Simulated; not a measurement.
## What TiSi (model cell, started as CsCl type) distorts into

Aim: this structure of TiSi (model cell, started as CsCl type) is to be tested for unstable modes, and one is followed downhill.

Calculated with an electronic-structure code; DFT PBEsol, scalar-relativistic, plane waves, PAW.

The structure was built from a prototype and need not be the compound's stable phase.

## Step 1: The starting structure

It takes space group Pm-3m (No. 221, cubic). Conventional cell: a = 3.079 Å, b = 3.079 Å, c = 3.079 Å, α = 90.00°, β = 90.00°, γ = 90.00°. Ti has 8 Si at 2.67 Å nearest. Si has 8 Ti at 2.67 Å nearest. Farther neighbours are not listed.

## Step 2: The dispersion

The cell comes from relaxations at this level that are not shown. Stability and thermal properties need the whole zone. Linear response on a 4×4×4 q mesh gives force constants as far as a supercell of that size would.

input.yaml reads:

```yaml
crystal:
  lattice:
    - [3.0785452698, 0.0, 0.0]
    - [0.0, 3.0785452698, 0.0]
    - [0.0, 0.0, 3.0785452698]
  atoms:
    - { symbol: Ti, position: [0.0, 0.0, 0.0] }
    - { symbol: Si, position: [0.5, 0.5, 0.5] }
kpoints:
  mp_grid: { grid: [12, 12, 12] }
hamiltonian:
  xc: pbesol
scf:
  occupations: { method: methfessel_paxton, width: 0.15 }
output:
  eigenvalues: true
phonons:
  method: dfpt
  qmesh: [4, 4, 4]
  temperatures: { t_max: 1000, t_step: 50 }
  qpath:
    path:
      - [[0.0, 0.0, 0.0], [0.0, 0.5, 0.0], [0.5, 0.5, 0.0], [0.0, 0.0, 0.0], [0.5, 0.5, 0.5], [0.0, 0.5, 0.0]]
      - [[0.5, 0.5, 0.5], [0.5, 0.5, 0.0]]
    npoints: 10
```

Run with:

```
dft run input.yaml --threads 4 --pin off --max-ram 7168MiB --backend cpu --events-out ev --progress --plain --runs-dir out
```

Numbers of over 12 decimals in the logs are rounded to 6 here.

Log:

```text
Engine: dft, aarch64-unknown-linux-gnu
Pseudopotentials: kind: paw
Pseudopotential: Ti, paw, valence charge 12, recommended cutoff 420 eV (normal), Ti.paw
Pseudopotential: Si, paw, valence charge 4, recommended cutoff 420 eV (normal), Si.paw
Functional definition: PBEsol
  exchange = pbesol_x
  correlation = pbesol_c
Crystal: 2 atoms, lattice volume = 29.177 Å³
Basis set: ecut = 420 eV, 587 PW (Γ), exchange–correlation on 48×48×48 points (8 copies of the dense FFT grid, shifted against one another)
Bands: 12, of which v1, the nominal top of the filled ones, is band 8 counted from 1 (7 counted from 0)
Symmetry: 48 space group operations
k-points: 84 of 1728
Non-local potential: Ti, projectors of the file, l = 0: 3, l = 1: 2, l = 2: 3, l = 3: 1
Non-local potential: Si, projectors of the file, l = 0: 2, l = 1: 2, l = 2: 2
PAW form: soft (Blöchl's): semilocal exchange-correlation on the pseudo side does not see the compensation charge
PAW frozen core: Ti, regenerated for the run's functional, and the local potential with it (the file was generated under x = pbe(κ = 0.804, μ = 0.219515), c = pbe(β = 0.066725))
PAW frozen core: Si, regenerated for the run's functional, and the local potential with it (the file was generated under x = pbe(κ = 0.804, μ = 0.219515), c = pbe(β = 0.066725))
PAW one-centre angular grid: Ti, 590 points (default); XC on 64 Gauss nodes
PAW one-centre angular grid: Si, 110 points (default); XC on 64 Gauss nodes
Initial density: superposition of atomic densities (neutral atoms: chi_scale 0, normalization atom), corrected by the library's trained network
Initial wavefunctions: pseudopotential atomic-orbital guess
Functional: x = pbesol(κ = 0.804, μ = 0.123457), c = pbesol(β = 0.046)
SCF iter   1: F=—  HF=-3096.096648 eV  |F-HF|=—  |Δ(HF+E_count)|=         —  Δρ=5.16e-3  dr2=1.29e-2  ethr=1.77e-3  ⟨swp⟩=5.0  Hψ=5329  notcnv=0
preconditioner: auto → none  [metal: Δε(μ)=0.028 eV  Ē_g=6.026 eV  σ=0.150 eV  W_gap=0.16  n_scr=6 (ndim 8)  ℏωp=19.4 eV  f_vac=0.000  D(μ)=3.27/eV (n_scr^D=32)  sad-step TF]
SCF iter   2: F=—  HF=-3096.095235 eV  |F-HF|=—  |Δ(HF+E_count)|=   1.41e-3  S|Δr|=    0.00e0  Δρ=3.84e-3  dr2=8.04e-3  ethr=8.09e-5  ⟨swp⟩=1.0  Hψ=1680  notcnv=0
SCF iter   3: F=—  HF=-3096.093582 eV  |F-HF|=—  |Δ(HF+E_count)|=   1.65e-3  S|Δr|=    0.00e0  Δρ=7.31e-4  dr2=9.36e-5  ethr=5.03e-5  ⟨swp⟩=2.1  Hψ=1221  notcnv=0
SCF iter   4: F=—  HF=-3096.093572 eV  |F-HF|=—  |Δ(HF+E_count)|=   1.04e-5  S|Δr|=    0.00e0  Δρ=1.40e-4  dr2=1.37e-6  ethr=5.85e-7  ⟨swp⟩=2.6  Hψ=1625  notcnv=0
SCF iter   5: F=—  HF=-3096.093572 eV  |F-HF|=—  |Δ(HF+E_count)|=   1.35e-7  S|Δr|=    0.00e0  Δρ=1.13e-5  dr2=4.34e-8  ethr=8.54e-9  ⟨swp⟩=2.4  Hψ=1352  notcnv=0
SCF iter   6: F=—  HF=-3096.093572 eV  |F-HF|=—  |Δ(HF+E_count)|=   6.91e-9  S|Δr|=    0.00e0  Δρ=1.30e-6  dr2=4.16e-10  ethr=2.71e-10  ⟨swp⟩=2.3  Hψ=1329  notcnv=0
SCF iter   7: F=-3096.093572 eV  HF=-3096.093572 eV  |F-HF|=9.09e-13  |Δ(HF+E_count)|=  5.32e-11  S|Δr|=    0.00e0  Δρ=5.66e-8  dr2=6.68e-13  ethr=1.00e-12  ⟨swp⟩=3.9  Hψ=4266  notcnv=0
SCF 1 converged in 7 iterations: F = -3096.093572 eV  dr2 = 6.68e-13
  greatest PAW one-centre occupation: 0.999 electrons in one spin orbital (limit 2), on the Ti atom at site 0 (counted from 0), in its partial waves of l = 0
Initial density: read from a saved state, or passed on in memory by an earlier SCF of this step, an earlier step, the calling program or the single point that the run made first
iter 1 solved again at ethr=6.88e-9 eV; its pass at ethr=3.10e-3 eV (dr2=1.10e-6 eV) is discarded
SCF iter   1: F=—  HF=-3096.093572 eV  |F-HF|=—  |Δ(HF+E_count)|=         —  Δρ=6.35e-8  dr2=3.84e-13  ethr=6.88e-9  ⟨swp⟩=3.0  Hψ=8410  notcnv=0
eigensolver tolerance schedule: the retry pair's looser diagonalisation over-reported the residual by 2867937.90 of it (diagonalisation noise at an unbounded share of the residual, at the tolerance the schedule requests for it); recorded, not acted on — ethr = c·dr2/N_el stays at c = 1.0e-1
preconditioner: auto → none  [metal: Δε(μ)=0.025 eV  Ē_g=6.052 eV  σ=0.150 eV  W_gap=0.14  n_scr=6 (ndim 8)  ℏωp=19.4 eV  f_vac=0.000  D(μ)=3.28/eV (n_scr^D=32)]
SCF iter   2: F=-3096.093572 eV  HF=-3096.093572 eV  |F-HF|=1.36e-12  |Δ(HF+E_count)|=  9.81e-10  S|Δr|=    0.00e0  Δρ=5.56e-8  dr2=1.16e-12  ethr=1.00e-12  ⟨swp⟩=4.2  Hψ=3676  notcnv=0
SCF 2 converged in 2 iterations: F = -3096.093572 eV  dr2 = 1.16e-12
phonons: the bands overlap, so this run is a metal and interpolates without the dipole-dipole term. If the crystal is really an insulator or semiconductor, its LO-TO splitting is missing
NSCF: frozen V_eff on 84 k-points
NSCF: frozen V_eff on 196 k-points
DFPT response loops at q = (0, 0, 0) (fractional): preconditioner auto → Kerker (q_TF=auto, 2.468 Å⁻¹) (partly filled bands, converged f_vac=0.000); β = 1.00, the filter's whole step (`scf.mixing.beta` (0.50) is not read by the response loops under this deck's `scf.mixing.preconditioner`; to damp them name `kerker` or `kerker_dos`, under which they read `scf.mixing.beta`, and type it under 1.00, their step now; both keys bind the ground state too); Broyden in place of MSR1
NSCF: frozen V_eff on 1176 k-points
DFPT response loops at q = (0, 0, 0.25) (fractional): mixed as the last ones told, above
NSCF: frozen V_eff on 686 k-points
DFPT response loops at q = (0, 0, -0.5) (fractional): mixed as the last ones told, above
NSCF: frozen V_eff on 2016 k-points
DFPT response loops at q = (0, 0.25, 0.25) (fractional): mixed as the last ones told, above
NSCF: frozen V_eff on 1176 k-points
DFPT response loops at q = (0, 0.25, -0.5) (fractional): mixed as the last ones told, above
NSCF: frozen V_eff on 686 k-points
DFPT response loops at q = (0, -0.5, -0.5) (fractional): mixed as the last ones told, above
NSCF: frozen V_eff on 1872 k-points
DFPT response loops at q = (0.25, 0.25, 0.25) (fractional): mixed as the last ones told, above
NSCF: frozen V_eff on 2016 k-points
DFPT response loops at q = (0.25, 0.25, -0.5) (fractional): mixed as the last ones told, above
NSCF: frozen V_eff on 1176 k-points
DFPT response loops at q = (0.25, -0.5, -0.5) (fractional): mixed as the last ones told, above
NSCF: frozen V_eff on 392 k-points
DFPT response loops at q = (-0.5, -0.5, -0.5) (fractional): mixed as the last ones told, above
SCF converged after 7 iterations
Stability not checked: this state was not tested for a lower state beside it, because cold or Methfessel-Paxton smearing, or corrected tetrahedra, fill the levels in a way that the test cannot read (fill_not_monotonic; see scf.lower_state_search)
Free energy (F): -3096.093572 eV
Harris-Foulkes:  -3096.093572 eV  (|F-HF|=9.09e-13)
Internal energy: -3096.093027 eV  (E = F + TS)
E sigma→0 (E₀):  -3096.093436 eV
Entropy (-TS):   -0.000545 eV (-0.273 meV/atom)
Fermi energy:    13.264895 eV
Step filling:    the computed levels leave a gap of 0.0152 eV = 0.1 smearing widths at the electron count; against every level under it full and every level over it empty, smearing changes F+E_penalty+E_count by +0.143 meV and its σ→0 estimate by +0.279 meV
--- Per-component energies (eV) ---
  E_band       = -127.331636
  E_kinetic    = 316.728291
  E_local      = -928.353150  (includes V_loc(G=0)·N_el)
  E_nonlocal   = 35.761761
  E_hartree    = 396.685520
  E_xc         = -153.543836
  E_vxc        = -171.172234  (∫ρ·V_xc dr)
  E_paw        = -1521.796854  (= ΣΔE_a)
  E_vpaw       = -173.667486  (= ΣTr[D̂ρ^β])
  E_aug_tail   = 0.000117  (compensation charges beyond the density's cutoff)
  E_ewald      = -1241.745820
  E_core_change = 0.170945  (= ΣΔE_core)
  E_smearing   = -0.000545  (= −TS)
  E_closure    = 0.000000  (closes the sum)
  Σ components = -3096.093572   (vs F -3096.093572, Δ=0.00e0)
--- Band table (eV; the first three rows and the last of 84) ---
  k-point 0: bands = [... 4 lower, 1.8219, 11.6352, 11.6352, 15.3784, 15.3784, 15.3784, 15.8607, 15.8607]
  k-point 1: bands = [... 4 lower, 1.9355, 11.4739, 11.6951, 14.8276, 14.8276, 15.3964, 15.6207, 16.4861]
  k-point 2: bands = [... 4 lower, 2.2703, 10.8903, 11.8669, 14.1820, 14.1820, 15.3517, 15.4461, 17.3627]
  k-point 83: bands = [... 4 lower, 8.8864, 8.8864, 8.8864, 9.8629, 16.2695, 16.2695, 16.2695, 16.6097]
--- Phonons (Γ-DFPT): 2 representative perturbations + reference (Σ response iterations 6) ---
  ASR residual: 8.262e-6 → 0.000e0 eV/Å²; symmetrization residual: 1.590e-6 eV/Å²
  ASR residual per site (eV/Å²): 8.26e-6 3.03e-6
  Γ frequencies (cm⁻¹): 0.00 0.00 0.00 275.55 275.55 275.55
--- Phonons (arbitrary-q DFPT): 10 irreducible q on the 4×4×4 mesh ---
  q = [0.0000, 0.0000, 0.0000] (star 1, of the zone-centre solve; hermiticity 6.44e-7, symmetrization 4.24e-12): -0.00 -0.00 0.00 275.55 275.55 275.55
  q = [0.0000, 0.0000, 0.2500] (star 6, 4 solved perturbations in 1848 linear systems a pass and spin channel, the states on 588 of 1728 k-point pairs; hermiticity 9.69e-7, symmetrization 3.17e-12): -119.40 -119.40 -107.96 261.22 261.22 279.04
  q = [0.0000, 0.0000, -0.5000] (star 3, 4 solved perturbations in 1078 linear systems a pass and spin channel, the states on 343 of 1728 k-point pairs; hermiticity 2.64e-14, symmetrization 1.57e-12): -114.28 -114.28 166.98 181.79 188.51 188.51
  q = [0.0000, 0.2500, 0.2500] (star 12, 4 solved perturbations in 3108 linear systems a pass and spin channel, the states on 1008 of 1728 k-point pairs; hermiticity 6.93e-7, symmetrization 7.64e-14): -193.58 -56.26 148.64 182.59 253.70 301.22
  q = [0.0000, 0.2500, -0.5000] (star 12, 6 solved perturbations on 588 of 1728 k-point pairs; hermiticity 2.73e-7, symmetrization 9.99e-15): -140.37 -94.76 107.84 203.60 266.76 271.35
  q = [0.0000, -0.5000, -0.5000] (star 3, 4 solved perturbations in 1078 linear systems a pass and spin channel, the states on 343 of 1728 k-point pairs; hermiticity 2.70e-8, symmetrization 4.10e-13): -191.42 -191.42 130.60 175.98 304.80 304.80
  q = [0.2500, 0.2500, 0.2500] (star 8, 2 solved perturbations on 936 of 1728 k-point pairs; hermiticity 4.59e-7, symmetrization 1.08e-12): -146.03 -146.03 83.82 242.20 264.84 264.84
  q = [0.2500, 0.2500, -0.5000] (star 12, 4 solved perturbations in 3108 linear systems a pass and spin channel, the states on 1008 of 1728 k-point pairs; hermiticity 3.17e-7, symmetrization 3.01e-13): -127.21 -111.69 128.73 175.92 265.79 274.12
  q = [0.2500, -0.5000, -0.5000] (star 6, 4 solved perturbations in 1848 linear systems a pass and spin channel, the states on 588 of 1728 k-point pairs; hermiticity 2.33e-9, symmetrization 2.51e-13): -110.17 -110.17 158.00 173.70 256.47 256.47
  q = [-0.5000, -0.5000, -0.5000] (star 1, 2 solved perturbations on 196 of 1728 k-point pairs; hermiticity 1.55e-14, symmetrization 2.55e-12): 80.87 80.87 80.87 164.57 164.57 164.57
  sum rule: each row above includes the acoustic sum rule's correction from the zone centre's row sums; it moved no ω² by more than (0.22 cm⁻¹)²
  mesh force constants: q→R imaginary residual 8.76e-18; ASR residual 8.262e-6 → 0.000e0 eV/Å²; symmetrization residual 1.998e-15 eV/Å²
  interpolated dispersion: 62 rows × 6 modes
  density of states and harmonic sums: on the 20×20×20 q-mesh, interpolated from the force constants of a 4×4×4 supercell (no non-analytic term)
  largest difference from the sums on the solved wave vectors: F 4.00e-2 eV, S 5.10e-5 and C_V 1.37e-5 eV/K
  zero-point energy: 0.052374 eV/cell   skipped modes (ω ≤ 0): 559, of them read as no rigid motion or as one in doubt: 556 (1.950e0 modes/cell left out, lowest -193.58 cm⁻¹)   left out of the sums: 3.25e-1 of the cell's modes: C_V's classical limit lies that fraction below 3 k_B per atom; for a crystal, a wire or a layer, F and S can be off by more, and a phonons.interpolated_qmesh denser along its periods is the remedy for the sampling
```

The job ended after 2 min (4 threads of Arm Neoverse V2, shared host; peak memory 1.2 GiB).

This step gave:

```yaml
volume_per_atom: 14.59 Å³
gap_on_the_k_mesh: 0 eV
sum_rule_residual_before_enforcement: 8.26e-6 eV/Å²
lowest_frequency_on_the_path: -193.6 cm⁻¹
point_group: m-3m
highest_frequency_on_the_path_or_at_a_solved_wavevector: 304.8 cm⁻¹
highest_optical_mode_at_the_zone_centre_no_lo_to_term: 275.6 cm⁻¹
lowest_optical_zone_centre_mode: 275.6 cm⁻¹
lowest_mode_on_the_q_mesh_acoustic_modes_at_gamma_apart: -193.6 cm⁻¹
```

Frequencies (cm⁻¹) solved at each irreducible wavevector; negative means imaginary. Frequencies by wavevector, by row:

```tsv
q in reciprocal lattice units	star	mode 1	mode 2	mode 3	mode 4	mode 5	mode 6
0 0 0	1	0	0	0	275.6	275.6	275.6
0 0 0.25	6	-119.4	-119.4	-108	261.2	261.2	279
0 0 -0.5	3	-114.3	-114.3	167	181.8	188.5	188.5
0 0.25 0.25	12	-193.6	-56.3	148.6	182.6	253.7	301.2
0 0.25 -0.5	12	-140.4	-94.8	107.8	203.6	266.8	271.4
0 -0.5 -0.5	3	-191.4	-191.4	130.6	176	304.8	304.8
0.25 0.25 0.25	8	-146	-146	83.8	242.2	264.8	264.8
0.25 0.25 -0.5	12	-127.2	-111.7	128.7	175.9	265.8	274.1
0.25 -0.5 -0.5	6	-110.2	-110.2	158	173.7	256.5	256.5
-0.5 -0.5 -0.5	1	80.9	80.9	80.9	164.6	164.6	164.6
```

Interpolated from a 4×4×4 q mesh. Phonon branches along the path, in cm⁻¹:

```tsv
point	branch 1	branch 2	branch 3	branch 4	branch 5	branch 6
Γ	0	0	0	276	276	276
halfway	-119	-119	-108	261	261	279
X	-114	-114	167	182	188	188
halfway	-140	-95	108	204	267	271
M	-191	-191	131	176	305	305
halfway	-194	-56	149	183	254	301
Γ	0	0	0	276	276	276
halfway	-146	-146	84	242	265	265
R	81	81	81	165	165	165
halfway	-127	-112	129	176	266	274
X	-114	-114	167	182	188	188
jump to R	81	81	81	165	165	165
halfway	-110	-110	158	174	256	256
M	-191	-191	131	176	305	305
```

The phonon branches as a text plot (rows in cm⁻¹):

```
    294 |           *************   ***                       ***
    274 |*****      *         ******   ****        ***
    253 |   ***    *      *  * *    *    ***       *  *      *
    232 |     *   *        **           *  **     *    *    *
    211 |      * * *      *** *      **          *     **  *
    191 |      **** *** **   *         *    **  *    *****
    170 |       **     *               *     ***** **    ********
    149 |                    *                    **    *   ****
    128 |      *    ******           **          *  *      *    *
    108 |                 *   *                      * *
     87 |         **       **       *   *    ****     *   *
     66 |                  **  *            *   *         *
     45 |                          *         *
     24 |          *            *                *    *
      4 |                        **
    -17 |         *
    -38 |*                       *         *     *     *   *
    -59 | *   *              *   * *        *
    -79 |  *                  * *        **       *  *      *
   -100 |   **   *        *    *         ***       *    *    *
   -121 |   ** *****            *   *               *  ***
   -142 |     *     *    *              *            **
   -162 |           **         *     ***                      *
   -183 |             *********                                **
         Γ      X      M          Γ            R        X|R     M
```

Symmetry leaves 10 wavevectors to solve. The lowest mode among them, the acoustic zeros apart, lies at q = (0, 0.25, 0.25) and is imaginary, 193.6i cm⁻¹, so the energy falls along it.

## Step 3: The mode frozen in, largest atomic shift 0 Å

The mode followed lies at q = (0, -0.5, -0.5) with frequency 191.4i cm⁻¹ and is 2-fold degenerate, one of the unstable modes though not the softest. At small amplitude the distorted cell has space group no. 10 by a symmetry search on the positions. The undistorted cell that holds it gives the zero of energy on the same k mesh.

System of this step: TiSi (model cell, started as CsCl type). Symmetry: Pm-3m, No. 221, cubic system. The conventional cell has a = 3.079 Å, b = 3.079 Å, c = 3.079 Å, α = 90.00°, β = 90.00°, γ = 90.00°. Ti has 8 Si at 2.67 Å nearest. Nearest to Si lie 8 Ti at 2.67 Å. Farther neighbours are not listed.

input.yaml reads:

```yaml
crystal:
  lattice:
    - [-3.0785452698, 0.0, 0.0]
    - [0.0, -3.0785452698, -3.0785452698]
    - [0.0, -3.0785452698, 3.0785452698]
  atoms:
    - { symbol: Ti, position: [0.0, 0.0, 0.0] }
    - { symbol: Ti, position: [0.0, 0.5, 0.5] }
    - { symbol: Si, position: [0.5, 0.0, 0.5] }
    - { symbol: Si, position: [0.5, 0.5, 0.0] }
kpoints:
  mp_grid: { grid: [12, 8, 8] }
hamiltonian:
  xc: pbesol
scf:
  occupations: { method: methfessel_paxton, width: 0.15 }
output:
  forces: true
  stress: true
  eigenvalues: true
```

Log:

```text
[...]
Crystal: 4 atoms, lattice volume = 58.353 Å³
Basis set: ecut = 420 eV, 1139 PW (Γ), exchange–correlation on 48×60×60 points (8 copies of the dense FFT grid, shifted against one another)
Bands: 20, of which v1, the nominal top of the filled ones, is band 16 counted from 1 (15 counted from 0)
Symmetry: 32 space group operations
[...]
k-points: 105 of 768
[...]
--- Band table (eV; the first three rows and the last of 105) ---
  k-point 0: bands = [... 12 lower, 11.6353, 11.6366, 11.6951, 14.0467, 14.0467, 15.3793, 15.3802, 15.3802]
  k-point 1: bands = [... 12 lower, 11.5313, 11.6381, 12.1017, 13.9762, 14.0935, 14.6839, 14.8372, 15.3252]
  k-point 2: bands = [... 12 lower, 11.2608, 11.5351, 12.7300, 13.8088, 13.8283, 14.2284, 14.2867, 15.1707]
  k-point 104: bands = [... 12 lower, 9.8042, 9.8042, 11.6922, 11.6922, 14.0458, 14.0458, 14.0471, 14.0471]
[key lines of the parts left out:]
SCF converged after 6 iterations
Free energy (F): -6192.189059 eV
Fermi energy:    13.266869 eV
P = ⅓ Tr σ = -0.0234 GPa (-0.234 kbar)
```

It took 1.4 s on 4 threads; peak memory 0.4 GiB; 5.2 s of CPU time.

Numbers from this step:

* pressure: -0.02338 GPa
* energy from the undistorted cell: 0 meV/atom

The run ends at a pressure of -0.02 GPa.

## Step 4: The mode frozen in, largest atomic shift 0.32 Å

The atoms are moved along the unstable eigenvector, the largest shift by 0.32 Å, with the cell fixed.

input.yaml, the sections that differ from step 3:

```yaml
crystal:
  lattice:
    - [-3.0785452698, 0.0, 0.0]
    - [0.0, -3.0785452698, -3.0785452698]
    - [0.0, -3.0785452698, 3.0785452698]
  atoms:
    - { symbol: Ti, position: [0.0, -0.0525764656, -0.0140719504] }
    - { symbol: Ti, position: [0.0, 0.5525764656, 0.5140719504] }
    - { symbol: Si, position: [0.5, 0.0710012465, 0.4809967062] }
    - { symbol: Si, position: [0.5, 0.4289987535, 0.0190032938] }
# kpoints, hamiltonian, scf, output: as in step 3
```

Log:

```text
[...]
Crystal: 4 atoms, lattice volume = 58.353 Å³
Basis set: ecut = 420 eV, 1139 PW (Γ), exchange–correlation on 48×60×60 points (8 copies of the dense FFT grid, shifted against one another)
Bands: 20, of which v1, the nominal top of the filled ones, is band 16 counted from 1 (15 counted from 0)
Symmetry: 4 space group operations
[...]
k-points: 238 of 768
[...]
--- Band table (eV; the first three rows and the last of 238) ---
  k-point 0: bands = [... 12 lower, 11.3895, 11.6399, 12.2398, 13.8124, 14.1531, 14.6586, 15.1901, 15.6054]
  k-point 1: bands = [... 12 lower, 11.6000, 11.7378, 12.2447, 13.8244, 14.1282, 14.2789, 15.0409, 15.1746]
  k-point 2: bands = [... 12 lower, 11.5166, 11.7754, 12.6405, 13.5926, 13.7971, 14.1770, 14.4807, 15.0813]
  k-point 237: bands = [... 12 lower, 9.7894, 9.8312, 12.1205, 12.2957, 13.9506, 14.2863, 14.3236, 14.6008]
[key lines of the parts left out:]
SCF converged after 6 iterations
Free energy (F): -6192.479854 eV
Fermi energy:    13.337119 eV
P = ⅓ Tr σ = -1.8407 GPa (-18.407 kbar)
```

It took 3.1 s on 4 threads; peak memory 0.52 GiB; 12 s of CPU time.

This step gave:

| Property | Result |
| --- | --- |
| pressure | -1.841 GPa |
| energy from the undistorted cell | -72.89 meV/atom |

The energy, extrapolated to zero smearing, is -72.89 meV/atom against the undistorted cell.

The run ends at a pressure of -1.84 GPa, with forces up to 0.24 eV/Å.

[end of part 1 of 2]

[Logs are printed without paths, hosts, clocks, repeated set-up lines and the standing remarks that a program may print on its own settings, such as how far it seeks lower states.]

[Hosts, paths, dates, database ids (printed as entryN), source tags and the programs' standing remarks are cut or masked in the printed files.]
